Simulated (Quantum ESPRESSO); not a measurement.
# Energy and gap at +3 % biaxial strain: 1T-ZnCl2, 1 layer

How the rows were computed: Quantum ESPRESSO 7.5 driven by ASE, PBE, GBRV ultrasoft, ESM (bc1); atomic heights clamped; cell area 11.228 Å² at zero strain.

```tsv
strain (%)	energy (meV a cell)	gap on the mesh (eV)
−3	55.47	4.757
−1.5	14.08	4.622
0	0.00	4.471
+1.5	10.15	4.312
```

**Question.** What are energy and gap at +3 %, and how stiff is the sheet?

**Worked estimate.** About zero, E'' = (14.08 + 10.15 − 2 × 0.00)/1.5² = 10.77 meV per %² and E' = (10.15 − 14.08)/3 = −1.31 meV per %. With E = A K ε², where K = (C11 + C22)/2 + C12 (C11 + C12 for a hexagonal sheet), K = 10.77 × 10/(2 × 11.228) × 16.02 = 77 N/m. The parabola gives E(+3 %) = 0.00 + 3 × (−1.31) + 4.5 × 10.77 = 44.5 meV. Continuing the last slope, the gap is 2 × 4.312 − 4.471 = 4.153 eV.

**The withheld run.** E = 41.7 meV and the gap 4.152 eV. The parabola misses by +2.8 meV, too high, since bonds soften under tension. The gap's line misses by +0.001 eV.

**Limits.** Clamped heights stiffen sheets with several planes. Semilocal gap, no spin-orbit coupling.

The run (Quantum ESPRESSO, whole script of 5 runs, PBE, ZnCl2, k-mesh 12×12×1, cutoff 40 Ry) took 5.1 min on 2 MPI ranks of Arm Neoverse V2, shared host.

[Logs are printed without paths, hosts, clocks, repeated set-up lines and the standing remarks that a program may print on its own settings, such as how far it seeks lower states.]
